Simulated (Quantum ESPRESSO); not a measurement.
# Energy and gap at +3 % biaxial strain: 2H-WSeTe, 1 layer

Method. Quantum ESPRESSO 7.5 driven by ASE, PBE, GBRV ultrasoft, ESM (bc1); atomic heights clamped; cell area 10.230 Å² at zero strain.

```
strain (%)  energy (meV a cell)  gap on the mesh (eV)
        −3               121.26                 1.498
      −1.5                33.43                 1.486
         0                 0.00                 1.351
      +1.5                15.18                 1.218
```

To predict: What are energy and gap at +3 %, and how stiff is the sheet?

By hand: About zero, E'' = (33.43 + 15.18 − 2 × 0.00)/1.5² = 21.60 meV per %² and E' = (15.18 − 33.43)/3 = −6.08 meV per %. With E = A K ε², where K = (C11 + C22)/2 + C12 (C11 + C12 for a hexagonal sheet), K = 21.60 × 10/(2 × 10.230) × 16.02 = 169 N/m. The parabola gives E(+3 %) = 0.00 + 3 × (−6.08) + 4.5 × 21.60 = 79.0 meV. Continuing the last slope, the gap is 2 × 1.218 − 1.351 = 1.085 eV.

**Check.** E = 73.2 meV and the gap 1.101 eV. The parabola misses by +5.8 meV, too high, since bonds soften under tension. The gap's line misses by −0.016 eV.

**Limits.** Clamped heights stiffen sheets with several planes. Semilocal gap, no spin-orbit coupling.

Run time: 4.5 min on 2 MPI ranks of Arm Neoverse V2, shared host (Quantum ESPRESSO, whole script of 5 runs, PBE, TeWSe, k-mesh 12×12×1, cutoff 40 Ry).

[Logs are printed without paths, hosts, clocks, repeated set-up lines and the standing remarks that a program may print on its own settings, such as how far it seeks lower states.]
